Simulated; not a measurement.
# The stack of Zr2CF2 MXene under 2H-MoSe2, shifted by two thirds of the diagonal between two gates, part 2 of 3

Aim: screening and gap of the neutral stack of Zr2CF2 MXene under 2H-MoSe2, shifted by two thirds of the diagonal between oppositely charged gates.

Plane-wave DFT, PBE-D3(BJ), built-in PAW (the session's first sound run).

So far. Step 2 (Relaxing the slab): The lattice constant a goes from 3.304 to 3.283 Å.

## 3. Gated layer, displacement field 0

The slab is cut off from its images along the normal. Two sheets of opposite charge stand for the gates, so the stack stays neutral in a displacement field; barriers ahead of the sheets keep electrons from leaking to them. The uncharged case sets the zero.

The cell differs from the one that the last finished run ended in (c 53.022 → 52.239 Å).

File input.yaml:

```yaml
crystal:
  lattice:
    - [3.2825249796, 0.0, 0.0]
    - [-1.6412624898, 2.8427500209, 0.0]
    - [0.0, 0.0, 52.238887841]
  atoms:
    - { symbol: F, position: [0.3333333333, 0.6666666667, 0.3924279564] }
    - { symbol: Zr, position: [0.6666666667, 0.3333333333, 0.4179923122] }
    - { symbol: C, position: [0.0, 0.0, 0.4415705708] }
    - { symbol: Zr, position: [0.3333333333, 0.6666666667, 0.4651488442] }
    - { symbol: F, position: [0.6666666667, 0.3333333333, 0.4904540381] }
    - { symbol: Se, position: [0.0, 0.0, 0.543524934] }
    - { symbol: Mo, position: [0.6666666667, 0.3333333333, 0.5755166346] }
    - { symbol: Se, position: [0.0, 0.0, 0.6075720436] }
  periodic: [true, true, false]
  symmetry: { detect: true }
kpoints:
  mp_grid: { grid: [24, 24, 1] }
  band_path:
    path: [[0, 0, 0], [0.5, 0, 0], [0.33333333, 0.33333333, 0], [0, 0, 0]]
    npoints: 16
hamiltonian:
  xc: pbe
  dispersion: d3bj
scf:
  occupations: { method: fermi_dirac, width: 0.05 }
  convergence: { dr2_threshold: 1.0e-10 }
output:
  forces: true
  eigenvalues: true
  dos: { projected: true, e_range: [-3, 3], de: 0.01 }
  write_potential: true
  write_density: true
  volumetric_format: npy
  elf: true
external_charges:
  - { charge: 0, barrier: 10, axis: 3, height: 34.239, sigma: 0.25 }
  - { charge: 0, barrier: 10, axis: 3, height: 18.0, sigma: 0.25 }
```

Launch:

```sh
$ dft run input.yaml --threads 4 --pin off --max-ram 6144MiB --backend cpu --events-out ev --progress --plain --runs-dir out
```

Numbers of over 12 decimals in the logs are rounded to 6 here.

Output:

```text
[...]
Crystal: 8 atoms, lattice volume = 487.462 Å³
Basis set: ecut = 420 eV, 9691 PW (Γ), exchange–correlation on 48×48×720 points (8 copies of the dense FFT grid, shifted against one another)
Bands: 53, of which v1, the nominal top of the filled ones, is band 44 counted from 1 (43 counted from 0)
Symmetry: 6 space group operations
[...]
k-points: 61 of 576 (time reversal used)
[...]
SCF iter   1: F=—  HF=-26139.545090 eV  |F-HF|=—  |Δ(HF+E_count)|=         —  Δρ=2.96e-3  dr2=8.27e-2  ethr=1.77e-3  ⟨swp⟩=13.2  Hψ=20049  notcnv=0  defer=12
[...]
SCF iter  17: F=-26139.538364 eV  HF=-26139.538364 eV  |F-HF|=5.46e-11  |Δ(HF+E_count)|=  2.87e-10  Δρ=5.61e-8  dr2=3.89e-11  ethr=1.00e-12  ⟨swp⟩=21.0  Hψ=27198  notcnv=0
SCF 1 converged in 17 iterations: F = -26139.538364 eV  dr2 = 3.89e-11
[...]
NSCF: frozen V_eff on 49 k-points
[...]
SCF converged after 17 iterations
Free energy (F): -26139.538364 eV
[...]
Internal energy: -26139.527752 eV  (E = F + TS)
E sigma→0 (E₀):  -26139.533058 eV
Entropy (-TS):   -0.010612 eV (-1.327 meV/atom)
Fermi energy:    -3.819926 eV
[...]
--- Forces (eV/Å), atoms and charges each counted from 1 ---
  atom   1  F      0.00000000     0.00000000     0.00011824
  atom   2  Zr    -0.00000000     0.00000000     0.01468819
  atom   3  C      0.00000000     0.00000000    -0.00085821
  atom   4  Zr     0.00000000    -0.00000000    -0.01013971
  atom   5  F      0.00000000    -0.00000000     0.00879698
  atom   6  Se     0.00000000    -0.00000000    -0.00103677
  atom   7  Mo     0.00000000     0.00000000    -0.01389398
  atom   8  Se     0.00000000    -0.00000000    -0.11950038
  external charge   1     0.00000000     0.00000000     0.13450250
  external charge   2     0.00000000     0.00000000    -0.01267660
  max |Σ_I F_I| component, the external charges' with the atoms': 2.68e-7 eV/Å
--- Band table (eV; the first three rows and the last of 61) ---
  k-point 0: bands = [... 40 lower, -6.2197, -6.2197, -5.4249, -3.6604, -3.6604, -3.4358, -2.1926, -2.1926, ... 5 higher]
  k-point 1: bands = [... 40 lower, -6.2616, -6.1668, -5.4309, -3.7277, -3.6229, -3.4224, -2.2756, -2.1540, ... 5 higher]
  k-point 2: bands = [... 40 lower, -6.3793, -6.0803, -5.4546, -3.9178, -3.5117, -3.3665, -2.4681, -2.3876, ... 5 higher]
  k-point 60: bands = [... 40 lower, -7.3035, -7.2333, -5.1122, -3.5562, -3.4219, -2.6774, -2.5905, -2.5196, ... 5 higher]
```

Elapsed: 2 min, on 4 threads of Arm Neoverse V1, shared host; peak memory 1.9 GiB.

This step gave:

```
energy at zero smearing                                                             : -26139.5331 eV
potential beyond the upper barrier and gate, less the barrier, from the Fermi level : 3.705 eV
```

Running mean over a fixed 2.8 Å (it still follows the layers) of the planar mean; beyond a gate it holds the 10 eV model barrier. Electron's electrostatic potential energy less the Fermi level against z:

z (Å), electron's electrostatic potential energy less the Fermi level (eV) and a bar from the least value:
```
        4       13.9 ##############################
        5       13.9 ##############################
        6       13.9 ##############################
        7       13.9 ##############################
        8       13.9 ##############################
        9       13.9 ##############################
       10       13.9 ##############################
       11       13.9 ##############################
       12       13.9 ##############################
       13       13.9 ##############################
       14       13.9 ##############################
       15       13.9 ##############################
       16       13.9 ##############################
       17       12.5 ############################
       18        8.9 ########################
       19        4.2 ###################
       20       -1.5 #############
       21       -8.6 ####
       22      -11.3 #
       23      -12.5 
       24      -11.4 #
       25       -9.3 ####
       26       -2.7 ###########
       27       -0.7 #############
       28       -2.9 ###########
       29       -9.2 ####
       30      -10.6 ##
       31       -9.8 ###
       32       -3.5 ##########
       33        1.0 ###############
       34        7.4 #######################
       35       11.5 ###########################
       36       13.7 ##############################
       37       13.7 ##############################
       38       13.7 ##############################
       39       13.7 ##############################
       40       13.7 ##############################
       41       13.7 ##############################
       42       13.7 ##############################
       43       13.7 ##############################
       44       13.7 ##############################
       45       13.7 ##############################
       46       13.7 ##############################
       47       13.7 ##############################
       48       13.7 ##############################
```

The density of states has structure finer than the step of the table below, so its rows give means over 0.2 eV, whole bins alone (the curve runs from -3 to 1.99 eV). Peaks (eV: height): -2.94: 4.66, -2.23: 4.15, -2.05: 5.47, 0.23: 3.36, 0.68: 16.8, 0.97: 11.8, 1.35: 8.01.

Density of states against energy, zero at the Fermi level; means over each step:

| energy (eV) | density of states (states/eV a cell) |
| --- | --- |
| -2.8 | 3.34 |
| -2.6 | 2.29 |
| -2.4 | 2.14 |
| -2.2 | 2.85 |
| -2.0 | 3.80 |
| -1.8 | 3.80 |
| -1.6 | 2.93 |
| -1.4 | 1.63 |
| -1.2 | 0.923 |
| -1.0 | 0.986 |
| -0.8 | 1.08 |
| -0.6 | 1.37 |
| -0.4 | 0.979 |
| -0.2 | 0.688 |
| 0.0 | 1.30 |
| 0.2 | 1.93 |
| 0.4 | 3.96 |
| 0.6 | 7.17 |
| 0.8 | 3.00 |
| 1.0 | 6.96 |
| 1.2 | 5.31 |
| 1.4 | 4.81 |
| 1.6 | 3.68 |
| 1.8 | 2.71 |

Projected DOS per atom over height of the atomic layer and energy from the Fermi level. Layers: F Zr C Zr F Se Mo Se from below.

Values in states/eV, 22 rows by 8 columns, each cell a mean:
```
0.03 0.46 0.05 0.47 0.03 0.39 0.70 0.40
0.03 0.46 0.06 0.47 0.03 0.54 1.10 0.57
0.03 0.42 0.05 0.44 0.03 0.76 1.85 0.80
0.04 0.51 0.06 0.54 0.04 0.76 2.48 0.79
0.03 0.46 0.07 0.49 0.04 0.82 3.49 0.84
0.04 0.54 0.06 0.55 0.04 0.42 2.35 0.42
0.04 0.64 0.06 0.68 0.05 0.70 2.75 0.71
0.04 0.71 0.05 0.73 0.04 0.17 0.68 0.17
0.04 0.63 0.05 0.63 0.04 0.00 0.01 0.00
0.02 0.35 0.04 0.35 0.02 0.00 0.00 0.00
0.03 0.40 0.06 0.40 0.03 0.00 0.00 0.00
0.05 0.56 0.09 0.56 0.05 0.00 0.00 0.00
0.04 0.44 0.07 0.45 0.04 0.00 0.00 0.00
0.04 0.40 0.06 0.41 0.04 0.00 0.00 0.00
0.03 0.37 0.06 0.38 0.03 0.03 0.25 0.03
0.03 0.34 0.05 0.34 0.03 0.22 1.11 0.22
0.03 0.33 0.04 0.34 0.03 0.54 1.83 0.53
0.02 0.29 0.02 0.29 0.03 0.58 2.09 0.58
0.01 0.07 0.00 0.07 0.01 0.85 0.93 0.89
0.00 0.00 0.00 0.00 0.00 0.73 0.67 0.74
0.00 0.00 0.00 0.00 0.00 0.82 0.78 0.83
0.00 0.00 0.00 0.00 0.01 1.12 1.33 1.14
```
Columns: height of the atomic layer (Å) from 20.5 to 31.7 (not evenly spaced); rows upwards: energy from the Fermi level (eV) from -2.98 to 1.97.

The electronic bands at the labelled points (eV, zero at the Fermi level):

| point | band 41 | band 42 | band 43 | band 44 | band 45 | band 46 | band 47 | band 48 |
| --- | --- | --- | --- | --- | --- | --- | --- | --- |
| Γ | -2.40 | -2.40 | -1.60 | 0.16 | 0.16 | 0.38 | 1.63 | 1.63 |
| halfway | -2.67 | -2.64 | -2.13 | -1.26 | 0.54 | 1.00 | 1.09 | 1.31 |
| M | -3.06 | -2.18 | -2.02 | -1.90 | 0.68 | 1.07 | 2.15 | 2.34 |
| halfway | -3.41 | -3.26 | -1.54 | -1.07 | 0.61 | 1.36 | 1.74 | 1.79 |
| K | -3.48 | -3.41 | -1.29 | 0.26 | 0.40 | 1.14 | 1.23 | 1.30 |
| halfway | -3.01 | -2.32 | -2.03 | -0.51 | -0.15 | 0.33 | 0.96 | 1.06 |
| Γ | -2.40 | -2.40 | -1.60 | 0.16 | 0.16 | 0.38 | 1.63 | 1.63 |

Force by atom:

| atom | x (eV/Å) | y (eV/Å) | z (eV/Å) | size |
| --- | --- | --- | --- | --- |
| F1 | 0.000 | 0.000 | 0.000 | 0.000 |
| Zr2 | 0.000 | 0.000 | 0.015 | 0.015 |
| C3 | 0.000 | 0.000 | -0.001 | 0.001 |
| Zr4 | 0.000 | 0.000 | -0.010 | 0.010 |
| F5 | 0.000 | 0.000 | 0.009 | 0.009 |
| Se6 | 0.000 | 0.000 | -0.001 | 0.001 |
| Mo7 | 0.000 | 0.000 | -0.014 | 0.014 |
| Se8 | 0.000 | 0.000 | -0.120 | 0.120 |

Valence density in the ca plane at fractional y = 0.333, with atoms of Zr and F and Mo within 0.2 Å of it. It is the smooth field of the valence electrons, not physical close to the nuclei.

Ten steps, logarithmic in the rise over the least value, from '0' (0 e/Å³) to '9' (11 e/Å³), each cell a mean:
```
00000000000000001124554322222234310011223355
00000000000000000146776322112478631001123578
00000000000000000157777421112599841000123688
00000000000000000147776422112589731001123688
00000000000000000135665322222356420001223467
00000000000000001123443332232222210012233334
00000000000000012222222333343211000112333222
00000000000000012221123333343210000123333222
00000000000000011222223333333211100012333323
```
Columns run along c (16.0 Å, from fractional 0.28 to 0.58 of the cell), rows up along a (3.3 Å). Atoms in or near the plane, at fractional coordinates: Zr at (0.42, 0.67), F at (0.49, 0.67), Mo at (0.58, 0.67).

Electrostatic potential energy in the ca plane at fractional y = 0.333, with atoms of Zr and F and Mo within 0.2 Å of it. With pseudopotentials it is smooth inside the atoms' cores, unlike the true potential.

Values in eV, 5 rows by 16 columns, each cell a mean:
```
 10  10  10   7   0  -1 -11 -43 -16  -5  -8 -16  -1  -2  -7 -38
 10  10  10   7   0  -2 -19 -65 -30  -4 -12 -46  -2  -1  -8 -60
 10  10  10   7   0  -1 -12 -45 -17  -5  -8 -18  -1  -2  -6 -40
 10  10  10   7   0  -1  -4  -9  -6 -12 -14  -4  -1  -6 -10  -7
 10  10  10   7   0  -1  -4  -8  -6 -12 -14  -4  -1  -6 -11  -7
```
Columns run along c (16.0 Å, from fractional 0.28 to 0.58 of the cell; values clipped at the 3rd and 97th percentile), rows up along a (3.3 Å). Atoms in or near the plane, at fractional coordinates: Zr at (0.42, 0.67), F at (0.49, 0.67), Mo at (0.58, 0.67).

ELF in the ca plane at fractional y = 0.333, with atoms of Zr and F and Mo within 0.2 Å of it. It is the smooth field of the valence electrons, not physical close to the nuclei.

Ten even steps from '0' (0.00) to '9' (0.80), each cell a mean:
```
00011147752443111588510246653366336654310000
00000399895233115999830012333788733321000000
00000595387133227979950001225866942210000000
00000497696133116989940001224877842210000000
00000169973343113799720124543588534543100000
00133113433653221245200467774333257776521000
01355411247853342000002788886433478888752000
01356411358853353000003799887533578899863100
01244211235753221122101578886322368888642000
```
Columns run along c (16.0 Å, from fractional 0.36 to 0.67 of the cell), rows up along a (3.3 Å). Atoms in or near the plane, at fractional coordinates: Zr at (0.42, 0.67), F at (0.49, 0.67), Mo at (0.58, 0.67).

There is no gap.

## 4. Gated layer, displacement field 0.905 V/nm

input.yaml: that of step 3 with these lines changed.

```diff
@@ -30,3 +30,2 @@
   eigenvalues: true
-  dos: { projected: true, e_range: [-3, 3], de: 0.01 }
   write_potential: true
@@ -34,5 +33,6 @@
   volumetric_format: npy
-  elf: true
 external_charges:
   - { charge: 0, barrier: 10, axis: 3, height: 34.239, sigma: 0.25 }
+  - { charge: -0.004666, axis: 3, height: 35.739, sigma: 0.33 }
   - { charge: 0, barrier: 10, axis: 3, height: 18.0, sigma: 0.25 }
+  - { charge: 0.004666, axis: 3, height: 16.5, sigma: 0.33 }
```

Output:

```text
[...]
Crystal: 8 atoms, lattice volume = 487.462 Å³
Basis set: ecut = 420 eV, 9691 PW (Γ), exchange–correlation on 48×48×720 points (8 copies of the dense FFT grid, shifted against one another)
Bands: 53, of which v1, the nominal top of the filled ones, is band 44 counted from 1 (43 counted from 0)
Symmetry: 6 space group operations
[...]
k-points: 61 of 576 (time reversal used)
[...]
SCF iter   1: F=—  HF=-26146.811676 eV  |F-HF|=—  |Δ(HF+E_count)|=         —  Δρ=5.91e-2  dr2=1.45e2  ethr=3.10e-3  ⟨swp⟩=12.3  Hψ=20966  notcnv=0  defer=32
[...]
SCF iter  19: F=-26139.537759 eV  HF=-26139.537759 eV  |F-HF|=4.07e-10  |Δ(HF+E_count)|=  6.26e-10  Δρ=1.03e-7  dr2=6.65e-11  ethr=1.00e-12  ⟨swp⟩=25.7  Hψ=33779  notcnv=0
SCF 1 converged in 19 iterations: F = -26139.537759 eV  dr2 = 6.65e-11
[...]
SCF converged after 19 iterations
Free energy (F): -26139.537759 eV
[...]
Internal energy: -26139.527271 eV  (E = F + TS)
E sigma→0 (E₀):  -26139.532515 eV
Entropy (-TS):   -0.010488 eV (-1.311 meV/atom)
Fermi energy:    -3.843327 eV
[...]
--- Forces (eV/Å), atoms and charges each counted from 1 ---
  atom   1  F      0.00000000     0.00000000    -0.03545822
  atom   2  Zr     0.00000000     0.00000000     0.05361137
  atom   3  C     -0.00000000     0.00000000    -0.00585776
  atom   4  Zr     0.00000000    -0.00000000     0.02275002
  atom   5  F      0.00000000    -0.00000000    -0.02330911
  atom   6  Se     0.00000000    -0.00000000     0.00463959
  atom   7  Mo     0.00000000     0.00000000    -0.02230208
  atom   8  Se     0.00000000    -0.00000000    -0.11282514
  external charge   1     0.00000000     0.00000000     0.13180939
  external charge   2     0.00000000     0.00000000    -0.00021186
  external charge   3     0.00000000     0.00000000    -0.01305362
  external charge   4     0.00000000     0.00000000     0.00021088
  max |Σ_I F_I| component, the external charges' with the atoms': 3.47e-6 eV/Å
--- Band table (eV; the first three rows and the last of 61) ---
  k-point 0: bands = [... 40 lower, -6.1132, -6.1132, -5.3194, -3.6841, -3.6841, -3.4597, -2.0861, -2.0861, ... 5 higher]
  k-point 1: bands = [... 40 lower, -6.1552, -6.0605, -5.3254, -3.7514, -3.6465, -3.4463, -2.1696, -2.0476, ... 5 higher]
  k-point 2: bands = [... 40 lower, -6.2729, -5.9740, -5.3491, -3.9415, -3.5353, -3.3904, -2.3634, -2.2820, ... 5 higher]
  k-point 60: bands = [... 40 lower, -7.2613, -7.1920, -5.0058, -3.4499, -3.4459, -2.6666, -2.6136, -2.4487, ... 5 higher]
```

Wall time 2.1 min (4 threads); peak memory 1.6 GiB.

This step gave:

```
energy at zero smearing                                                             : -26139.5325 eV
potential beyond the upper barrier and gate, less the barrier, from the Fermi level : 4.107 eV
```

The electronic bands at the labelled points (eV, zero at the Fermi level):

| point | band 41 | band 42 | band 43 | band 44 | band 45 | band 46 | band 47 | band 48 |
| --- | --- | --- | --- | --- | --- | --- | --- | --- |
| Γ | -2.27 | -2.27 | -1.48 | 0.16 | 0.16 | 0.38 | 1.76 | 1.76 |
| halfway | -2.54 | -2.51 | -2.00 | -1.26 | 0.67 | 1.10 | 1.13 | 1.38 |
| M | -3.06 | -2.18 | -1.89 | -1.77 | 0.81 | 1.20 | 2.17 | 2.45 |
| halfway | -3.41 | -3.13 | -1.41 | -1.07 | 0.74 | 1.49 | 1.78 | 1.87 |
| K | -3.42 | -3.35 | -1.16 | 0.39 | 0.40 | 1.18 | 1.23 | 1.39 |
| halfway | -2.88 | -2.19 | -1.90 | -0.51 | -0.15 | 0.46 | 1.09 | 1.19 |
| Γ | -2.27 | -2.27 | -1.48 | 0.16 | 0.16 | 0.38 | 1.76 | 1.76 |

Force by atom:

| atom | x (eV/Å) | y (eV/Å) | z (eV/Å) | size |
| --- | --- | --- | --- | --- |
| F1 | 0.000 | 0.000 | -0.035 | 0.035 |
| Zr2 | 0.000 | 0.000 | 0.054 | 0.054 |
| C3 | 0.000 | 0.000 | -0.006 | 0.006 |
| Zr4 | 0.000 | 0.000 | 0.023 | 0.023 |
| F5 | 0.000 | 0.000 | -0.023 | 0.023 |
| Se6 | 0.000 | 0.000 | 0.005 | 0.005 |
| Mo7 | 0.000 | 0.000 | -0.022 | 0.022 |
| Se8 | 0.000 | 0.000 | -0.113 | 0.113 |

There is no gap.

Of the bands kept, 2 cross the Fermi level on this path.

## 5. Gated layer, displacement field 1.81 V/nm

input.yaml: that of step 4 with these lines changed.

```diff
@@ -35,4 +35,4 @@
   - { charge: 0, barrier: 10, axis: 3, height: 34.239, sigma: 0.25 }
-  - { charge: -0.004666, axis: 3, height: 35.739, sigma: 0.33 }
+  - { charge: -0.009331, axis: 3, height: 35.739, sigma: 0.33 }
   - { charge: 0, barrier: 10, axis: 3, height: 18.0, sigma: 0.25 }
-  - { charge: 0.004666, axis: 3, height: 16.5, sigma: 0.33 }
+  - { charge: 0.009331, axis: 3, height: 16.5, sigma: 0.33 }
```

Output:

```text
[...]
Crystal: 8 atoms, lattice volume = 487.462 Å³
Basis set: ecut = 420 eV, 9691 PW (Γ), exchange–correlation on 48×48×720 points (8 copies of the dense FFT grid, shifted against one another)
Bands: 53, of which v1, the nominal top of the filled ones, is band 44 counted from 1 (43 counted from 0)
Symmetry: 6 space group operations
[...]
k-points: 61 of 576 (time reversal used)
[...]
--- Band table (eV; the first three rows and the last of 61) ---
  k-point 0: bands = [... 40 lower, -6.0026, -6.0026, -5.2097, -3.7129, -3.7129, -3.4887, -1.9758, -1.9758, ... 5 higher]
  k-point 1: bands = [... 40 lower, -6.0445, -5.9500, -5.2157, -3.7803, -3.6753, -3.4752, -2.0603, -1.9374, ... 5 higher]
  k-point 2: bands = [... 40 lower, -6.1622, -5.8639, -5.2392, -3.9704, -3.5642, -3.4193, -2.2562, -2.1717, ... 5 higher]
  k-point 60: bands = [... 40 lower, -7.2886, -7.0823, -4.8951, -3.4750, -3.3393, -2.6826, -2.6419, -2.3523, ... 5 higher]
[key lines of the parts left out:]
SCF converged after 19 iterations
Free energy (F): -26139.533755 eV
Fermi energy:    -3.872108 eV
```

Elapsed: 2.1 min, on 4 threads; peak memory 1.6 GiB; 8.3 min of CPU time.

There is no gap.

## 6. Gated layer, displacement field 2.71 V/nm

input.yaml: that of step 5 with these lines changed.

```diff
@@ -35,4 +35,4 @@
   - { charge: 0, barrier: 10, axis: 3, height: 34.239, sigma: 0.25 }
-  - { charge: -0.009331, axis: 3, height: 35.739, sigma: 0.33 }
+  - { charge: -0.013997, axis: 3, height: 35.739, sigma: 0.33 }
   - { charge: 0, barrier: 10, axis: 3, height: 18.0, sigma: 0.25 }
-  - { charge: 0.009331, axis: 3, height: 16.5, sigma: 0.33 }
+  - { charge: 0.013997, axis: 3, height: 16.5, sigma: 0.33 }
```

Output:

```text
[...]
Crystal: 8 atoms, lattice volume = 487.462 Å³
Basis set: ecut = 420 eV, 9691 PW (Γ), exchange–correlation on 48×48×720 points (8 copies of the dense FFT grid, shifted against one another)
Bands: 53, of which v1, the nominal top of the filled ones, is band 44 counted from 1 (43 counted from 0)
Symmetry: 6 space group operations
[...]
k-points: 61 of 576 (time reversal used)
[...]
--- Band table (eV; the first three rows and the last of 61) ---
  k-point 0: bands = [... 40 lower, -5.8917, -5.8917, -5.0997, -3.7427, -3.7427, -3.5188, -1.9422, -1.8656, ... 5 higher]
  k-point 1: bands = [... 40 lower, -5.9337, -5.8394, -5.1057, -3.8102, -3.7051, -3.5052, -1.9543, -1.8910, ... 5 higher]
  k-point 2: bands = [... 40 lower, -6.0514, -5.7537, -5.1290, -4.0003, -3.5940, -3.4492, -2.1508, -2.0609, ... 5 higher]
  k-point 60: bands = [... 40 lower, -7.3181, -6.9711, -4.7844, -3.5051, -3.2286, -2.7071, -2.6712, -2.2487, ... 5 higher]
[key lines of the parts left out:]
SCF converged after 20 iterations
Free energy (F): -26139.526329 eV
Fermi energy:    -3.901927 eV
```

Elapsed: 2.1 min, on 4 threads; peak memory 1.6 GiB; 8.2 min of CPU time.

Electronic bands along the path, in eV, zero at the Fermi level:

| point | band 41 | band 42 | band 43 | band 44 | band 45 | band 46 | band 47 | band 48 |
| --- | --- | --- | --- | --- | --- | --- | --- | --- |
| Γ | -1.99 | -1.99 | -1.20 | 0.16 | 0.16 | 0.38 | 1.96 | 2.04 |
| halfway | -2.26 | -2.23 | -1.72 | -1.26 | 0.93 | 1.11 | 1.38 | 1.41 |
| M | -2.85 | -2.18 | -1.61 | -1.49 | 1.09 | 1.48 | 2.19 | 2.71 |
| halfway | -3.18 | -2.85 | -1.13 | -1.07 | 1.02 | 1.75 | 1.80 | 2.13 |
| K | -3.42 | -3.07 | -0.88 | 0.40 | 0.67 | 1.19 | 1.23 | 1.65 |
| halfway | -2.60 | -1.91 | -1.61 | -0.51 | -0.15 | 0.73 | 1.36 | 1.47 |
| Γ | -1.99 | -1.99 | -1.20 | 0.16 | 0.16 | 0.38 | 1.96 | 2.04 |

There is no gap.

Of the bands kept, 2 cross the Fermi level on this path.

(Part 2 of 3 ends here.)

[Logs are printed without paths, hosts, clocks, repeated set-up lines and the standing remarks that a program may print on its own settings, such as how far it seeks lower states.]

[Hosts, paths, dates, database ids (printed as entryN), source tags and the programs' standing remarks are cut or masked in the printed files.]

[Maps of the electrostatic potential energy from the program leave out the sawtooth potential of an applied field or a dipole correction, so their vacuum need not be flat; planar profiles and work functions include it.]
